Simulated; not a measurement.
Records of electronic-structure calculations.

**ZnGaGePb2, from a guessed structure to a relaxed one**

It takes space group I4mm (No. 107, tetragonal). Conventional cell: a = 5.070 Å, b = 5.070 Å, c = 10.501 Å, α = 90.00°, β = 90.00°, γ = 90.00°. Nearest to Pb lie 2 Ga at 2.89 Å and 2 Ge at 2.91 Å. Nearest to Ge lie 1 Ga at 2.43 Å and 4 Pb at 2.91 Å. Nearest to Ga lie 1 Ge at 2.43 Å and 4 Pb at 2.89 Å. Zn has 4 Pb at 3.54 Å nearest. Farther neighbours are not listed.

```
method               : DFT, r2SCAN, plane-wave PAW, files of the set soft_1, scalar-relativistic, no spin, cell and ions relaxed at zero pressure; PAW set soft_1 (and 1 further level or step)
program              : unnamed code
settings of one run  : cutoff 500 eV, 8×8×8 k-mesh, Fermi-Dirac occupations, smearing width 0.05 eV, PAW set soft 1
cost                 : 2 runs, 3.4 min in all on 4 threads of Arm Neoverse V1, shared host (the runs of this entry)
notes                : Bands cross the Fermi level, so it is a metal or semimetal at this level. The electron count is odd, which forces that without spin polarisation or a larger cell. Spin-orbit coupling is left out, which can matter for elements this heavy.
space group, relaxed : I4mm
conventional cell    : a = 5.070, b = 5.070, c = 10.501 Å; α = 90.0°, β = 90.0°, γ = 90.0°
volume per atom      : 26.99 Å³ (guess 20.24)
```

ZnGaGePb2 relaxes to I4mm with a = 5.070, b = 5.070 and c = 10.501 Å. The guessed volume was 25 % too small.

[Logs are printed without paths, hosts, clocks, repeated set-up lines and the standing remarks that a program may print on its own settings, such as how far it seeks lower states.]

[Hosts, paths, dates, database ids (printed as entryN), source tags and the programs' standing remarks are cut or masked in the printed files.]
